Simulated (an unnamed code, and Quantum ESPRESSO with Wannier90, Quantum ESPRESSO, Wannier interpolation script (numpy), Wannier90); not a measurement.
## Do two codes agree on the Hall response of 1 ML V on Au(001), 1 substrate layers?

The same cell of 1 ML V on Au(001), 1 substrate layers goes through two programs. Which numbers are robust?

Calculated with the unnamed code, and Quantum ESPRESSO with Wannier90; PBE, plane waves, spinors with spin–orbit coupling; Wannier interpolation.

This is a report of a sequence of runs, with most program output left out.

### Step 1. The starting structure

The cell holds 2 atoms: 1 Au and 1 V. Its edges and angles: a = 2.878 Å, b = 2.878 Å, c = 15.892 Å, α = 90.0°, β = 90.0°, γ = 90.0°. pseudomorphic film on the measured substrate lattice, hard-sphere layer spacings, unrelaxed, 14 A of vacuum. Vacuum lies along c.

 

### Step 2. Self-consistent run, the unnamed code

Anomalous and spin Hall currents need spin–orbit coupling here, so the states are spinors from the start. The run fixes the density and the energy scale for the windows of the Wannier step. With the coupling on, the direction of the moments lowers the symmetry and decides which components may be finite. A path through the zone is solved too, as a test for the model.

Starting order: parallel moments, majority spin along (0.00, 0.00, 1.00).

Contents of input.yaml:

```yaml
crystal:
  lattice:
    - [2.877925, 0.0, 0.0]
    - [0.0, 2.877925, 0.0]
    - [0.0, 0.0, 15.89246]
  atoms:
    - { symbol: Au, position: [0.0, 0.0, 0.44046] }
    - { symbol: V, position: [0.5, 0.5, 0.55954], spin: 1.5, spin_axis: [0.0, 0.0, 1.0] }
kpoints:
  mp_grid: { grid: [7, 7, 1] }
  band_path:
    path: [[0.0, 0.0, 0.0], [0.0, 0.5, 0.0], [0.5, 0.5, 0.0], [0.0, 0.0, 0.0]]
    npoints: 15
scf:
  occupations: { method: fermi_dirac, width: 0.05 }
  n_extra_bands: 22
  max_iter: 120
hamiltonian:
  xc: pbe
  pseudopotentials: { kind: nc_fr }
magnetization:
  noncollinear: true
  spin_orbit: true
basis:
  ecutwfc: 910.0
output:
  write_bands: true
  eigenvalues: true
checkpoint:
  write: ck
```

Run with:

```sh
dft run input.yaml --threads 2 --pin off --max-ram 6144MiB --backend cpu --events-out ev --progress --plain --runs-dir out
```

It took 1.8 min on 2 threads of Arm Neoverse V2, shared host; peak memory 1.3 GiB.

Read from the output:

* Fermi energy: 1.220 eV
* magnetization: 3.157 μB

The run ends ferromagnetic, in the typed pattern.

The cutoff lies under the one recommended for these potentials, to save time; total energies need not be converged at it.

### Step 3. The Wannier set

The dense sums are done on a tight-binding model made from this coarse mesh. The frozen window covers the Fermi energy, where the model has to be best; the outer window reaches high to give the trial orbitals states to project on.

Trial orbitals: Au 6s, Au 6p, Au 5d, V 4s, V 4p and V 3d (36 spinor functions). The windows are counted from the Fermi energy of the run before: outer to 38.0 eV above it, frozen to 3.0 eV.

input.yaml, the sections that differ from step 2:

```yaml
kpoints:
  mp_grid: { grid: [7, 7, 1] }
checkpoint:
  read: ck
  post_process_only: true
output:
  wannier:
    kmesh: [5, 5, 1]
    projections:
      - { species: Au, l: s, shell: 6 }
      - { species: Au, l: p, shell: 6 }
      - { species: Au, l: d, shell: 5 }
      - { species: V, l: s, shell: 4 }
      - { species: V, l: p, shell: 4 }
      - { species: V, l: d, shell: 3 }
    seedname: w
    disentanglement:
      window: [-6.59, 39.22]
      frozen_window: [-6.59, 4.22]
      conv_tol: 1.0e-07
      mix: 0.5
    minimise: true
    conv_tol: 1.0e-05
    max_iter: 1500
    write_tb: true
    ahc: { kmesh: [15, 15, 1], sigma_tolerance_s_per_cm: 10.0 }
# crystal, scf, hamiltonian, magnetization, basis: as in step 2
```

Elapsed: 6.9 min, on 2 threads; peak memory 2.2 GiB.

Numbers from this step:

```
gauge-invariant spread                         : 29.57 Å²
total spread                                   : 34.53 Å²
line searches of the spread                    : 71
subspace iterations                            : 2103
mean miss of frozen states between mesh points : 0.01325 eV
```

The run warns that some states missed the solver's threshold; the test on the path below shows whether that reached the model.

### Step 4. Sums over the zone

Now the model is summed over the zone. Several meshes show the convergence; the finer ones use the symmetry of the state to skip equivalent points.

A script picks the subspace from the projections, lowers the spread by a short descent, and takes spin and orbital operators from the orthonormalised projections. Pairs of states closer than 0.02 eV are damped in the spin and orbital sums (the key broadening serves the optics alone). Meshes are rounded to multiples of the Wannier mesh, and the results are averaged over the point group, which imposes its zeros and equalities. The tops of the windows are set anew from the energies on the Wannier mesh. The key l_leaves_out drops the listed p shells from the orbital operator. The cell holds 15.9 Å along the normal, vacuum included. Logs give S/cm of that cell; tables and results give the sheet's conductance, and components with a current or field along the normal have no meaning. The axis is that of the majority spin, which the programs print as a positive magnetization.

Contents of berry.in:

```
seed = w
model = projections
fermi_energy = 1.21999
temperature = 300
threads = 2
electrons = 16
moments = -0.000 -0.000 0.088  -0.000 -0.000 2.318
meshes = 55 55 1  120 120 1  180 180 1
reduce_mesh = true
outer_window = -6.59 38.98
frozen_window = -6.59 4.22
subspace_iterations = 15
spread_steps = 150
start = atomic
l_leaves_out = 2 5  # p shells of the metals
broadening = 0.1
plane = -0.5 -0.5 -0.0  1 0 0  0 1 0
plane_points = 61
node_window = 0.2
node_mesh = 14
tight_binding_limit = true
bands_file = bands.tsv
path = 0 0 0  0 0.5 0  0.5 0.5 0  0 0 0
check_window = 1.5
```

Run with:

```sh
python berry.py berry.in
```

It took 26 s on 2 threads; peak memory 0.42 GiB.

Counting electrons on the dense mesh moves the Fermi energy by +24 meV from the typed one; the mesh and smearing of the self-consistent run and the miss of the model all enter. All sums of the script use the moved value.

The model follows the run's bands within 1.5 eV of the Fermi energy to 20 meV r.m.s. and 142 meV at worst, inside the 50 and 400 meV that were set as limits.

On the meshes from coarse to fine the Hall conductance at 300 K reads 0.214, 0.234 and 0.178 e²/h. The last step changes it by about 31 %, so the sum is not converged.

On the meshes from coarse to fine the spin Hall component z:xy at 300 K reads 0.512, 0.507 and 0.507 (hbar/e) e²/h. The last step changes it by under 1 %, so at the Fermi energy the sum has settled for this model.

T = 300 K, mesh [180, 180, 1]. The anomalous Hall conductivity, xy by shift of the Fermi energy, zero at the neutral filling:

```
shift of the Fermi energy (eV)  anomalous Hall conductivity, xy (e²/h)
                         -1.50                                   0.457
                         -1.40                                   0.492
                         -1.30                                  -0.825
                         -1.20                                   -1.06
                         -1.10                                   0.772
                         -1.00                                   -1.67
                         -0.90                                   -2.82
                         -0.80                                   -2.05
                         -0.65                                   0.162
                         -0.55                                   0.241
                         -0.45                                   0.167
                         -0.35                                  -0.232
                         -0.25                                  -0.608
                         -0.15                                   0.162
                         -0.05                                    0.67
                          0.00                                   0.178
                          0.05                                  -0.304
                          0.15                                   -2.44
                          0.25                                   -3.33
                          0.35                                   -4.14
                          0.45                                   -2.15
                          0.55                                   0.154
                          0.65                                   0.074
                          0.80                                   0.429
                          0.90                                   0.473
                          1.00                                   0.508
                          1.10                                   0.077
                          1.20                                    0.15
                          1.30                                   0.298
                          1.40                                  -0.047
                          1.50                                   -0.38
```

T = 300 K, mesh [180, 180, 1]. Table of spin Hall conductivity, z:xy by shift of the Fermi energy, zero at the neutral filling:

```
shift of the Fermi energy (eV)  spin Hall conductivity, z:xy ((hbar/e) e²/h)
                         -1.50                                         0.242
                         -1.40                                         0.297
                         -1.30                                         0.497
                         -1.20                                         0.716
                         -1.10                                         0.491
                         -1.00                                          1.13
                         -0.90                                          1.53
                         -0.80                                         0.749
                         -0.65                                         0.411
                         -0.55                                          0.29
                         -0.45                                         0.413
                         -0.35                                         0.888
                         -0.25                                          1.39
                         -0.15                                         0.704
                         -0.05                                         0.445
                          0.00                                         0.507
                          0.05                                         0.602
                          0.15                                          1.03
                          0.25                                          1.58
                          0.35                                          1.52
                          0.45                                         0.769
                          0.55                                          0.29
                          0.65                                         0.407
                          0.80                                         0.485
                          0.90                                         0.481
                          1.00                                         0.452
                          1.10                                         0.219
                          1.20                                        -0.185
                          1.30                                        -0.418
                          1.40                                        -0.226
                          1.50                                        -0.144
```

### Step 5. The state with spin–orbit coupling, Quantum ESPRESSO

The second program starts from the same cell and the same pattern of moments (typed as fractions of the valence charge, somewhat larger).

Starting order: parallel moments, majority spin along (0.00, 0.00, 1.00).

Contents of scf.in:

```
&control
  calculation = 'scf', prefix = 'w', outdir = './tmp', pseudo_dir = './pseudo'
/
&system
  ibrav = 0, nat = 2, ntyp = 2
  ecutwfc = 71
  occupations = 'smearing', smearing = 'fd', degauss = 0.003675
  nbnd = 55
  noncolin = .true., lspinorb = .true.
  starting_magnetization(2) = 0.173, angle1(2) = 0.0000, angle2(2) = 0.0000
/
&electrons
  conv_thr = 1e-09, mixing_beta = 0.4, mixing_mode = 'plain', electron_maxstep = 100
/
CELL_PARAMETERS angstrom
 2.87792500 0.00000000 0.00000000
 0.00000000 2.87792500 0.00000000
 0.00000000 0.00000000 15.89246000
ATOMIC_SPECIES
 Au 1.0 Au.upf
 V 1.0 V.upf
ATOMIC_POSITIONS crystal
 Au 0.00000000 0.00000000 0.44046000
 V 0.50000000 0.50000000 0.55954000
K_POINTS automatic
 7 7 1 0 0 0
```

Run with:

```sh
OMP_NUM_THREADS=1 mpirun -n 2 pw.x -nk 2 -in scf.in > scf.out
```

This step gave:

```
Fermi energy           : 1.220 eV
magnetization          : 0, 0, 3.16 μB
absolute magnetization : 3.2 μB
```

The run ends ferromagnetic, in the typed pattern.

### Step 6. Non-self-consistent run

This interface needs every point of a uniform mesh, without symmetry, and many empty states for the outer window.

Contents of nscf.in:

```
&control
  calculation = 'nscf', prefix = 'w', outdir = './tmp', pseudo_dir = './pseudo', verbosity = 'low'
/
&system
  ibrav = 0, nat = 2, ntyp = 2
  ecutwfc = 71
  occupations = 'smearing', smearing = 'fd', degauss = 0.003675
  nbnd = 176
  noncolin = .true., lspinorb = .true.
  starting_magnetization(2) = 0.173, angle1(2) = 0.0000, angle2(2) = 0.0000
  nosym = .true., noinv = .true.
/
&electrons
  conv_thr = 1e-09, mixing_beta = 0.4, mixing_mode = 'plain', electron_maxstep = 100, diago_full_acc = .true.
/
CELL_PARAMETERS angstrom
 2.87792500 0.00000000 0.00000000
 0.00000000 2.87792500 0.00000000
 0.00000000 0.00000000 15.89246000
ATOMIC_SPECIES
 Au 1.0 Au.upf
 V 1.0 V.upf
ATOMIC_POSITIONS crystal
 Au 0.00000000 0.00000000 0.44046000
 V 0.50000000 0.50000000 0.55954000
K_POINTS crystal
25
 0.0000000000 0.0000000000 0.0000000000 0.04000000
 0.0000000000 0.2000000000 0.0000000000 0.04000000
 0.0000000000 0.4000000000 0.0000000000 0.04000000
 ... (the rest of the uniform mesh)
```

Run with:

```sh
OMP_NUM_THREADS=1 mpirun -n 2 pw.x -nk 2 -in nscf.in > nscf.out
```

### Step 7. The interface to Wannier90

Overlaps between neighbouring points give spreads and the position operator; the spin matrices serve the spin current.

Contents of pw2wan.in:

```
&inputpp
  outdir = './tmp', prefix = 'w', seedname = 'w'
  write_mmn = .true., write_amn = .true., write_spn = .true., spn_formatted = .true.
/
```

Run with:

```sh
OMP_NUM_THREADS=1 mpirun -n 2 pw2wannier90.x -in pw2wan.in > pw2wannier90.out
```

### Step 8. Subspace and localisation

Wannier90 first disentangles the subspace, then fixes the gauge.

Contents of w.win:

```
num_wann = 36
num_bands = 160
exclude_bands = 1-16
dis_win_max = 37.46
dis_froz_max = 4.22
dis_num_iter = 200
dis_conv_tol = 1e-7
dis_mix_ratio = 0.8
num_iter = 200
conv_tol = 1e-6
conv_window = 4
num_print_cycles = 50
guiding_centres = true
spinors = true
spn_formatted = true
write_u_matrices = true
begin projections
f=0.000000,0.000000,0.440460:s;p;d
f=0.500000,0.500000,0.559540:s;p;d
end projections
begin unit_cell_cart
ang
 2.87792500 0.00000000 0.00000000
 0.00000000 2.87792500 0.00000000
 0.00000000 0.00000000 15.89246000
end unit_cell_cart
begin atoms_frac
Au 0.00000000 0.00000000 0.44046000
V 0.50000000 0.50000000 0.55954000
end atoms_frac
mp_grid = 5 5 1
begin kpoints
 0.0000000000 0.0000000000 0.0000000000
 0.0000000000 0.2000000000 0.0000000000
 0.0000000000 0.4000000000 0.0000000000
 ... (the rest of the uniform mesh)
end kpoints
```

Run with:

```sh
OMP_NUM_THREADS=1 mpirun -n 2 wannier90.x w > wannier90.out
```

Wannier90's subspace iteration was stopped at its cap, which is common practice; the check of the interpolation is the first test of the model.

This step gave:

| Item | Value |
| --- | --- |
| gauge-invariant spread | 30.84 Å² |
| diagonal spread | 0.02287 Å² |
| off-diagonal spread | 8.689 Å² |
| total spread | 39.55 Å² |

Interpolated by postw90 (geninterp) along a path through the zone, the model misses the run's bands near the Fermi energy by 20 meV r.m.s. (141 meV at most).

[end of part 1 of 2]

[Logs and program files are shortened in this print: banners, set-up blocks, solver, clock and traceback lines can be left out without a mark of their own.]

[Logs are printed without paths, hosts, clocks, repeated set-up lines and the standing remarks that a program may print on its own settings, such as how far it seeks lower states.]

[Hosts, paths, dates, database ids (printed as entryN), source tags and the programs' standing remarks are cut or masked in the printed files.]

[Where a cell is said to come from a database of computed structures, the database is the Materials Project.]

[Lattice constants of own cells that a recipe calls measured were typed without a cited source.]

[This study's Quantum ESPRESSO runs used version 7.5.]
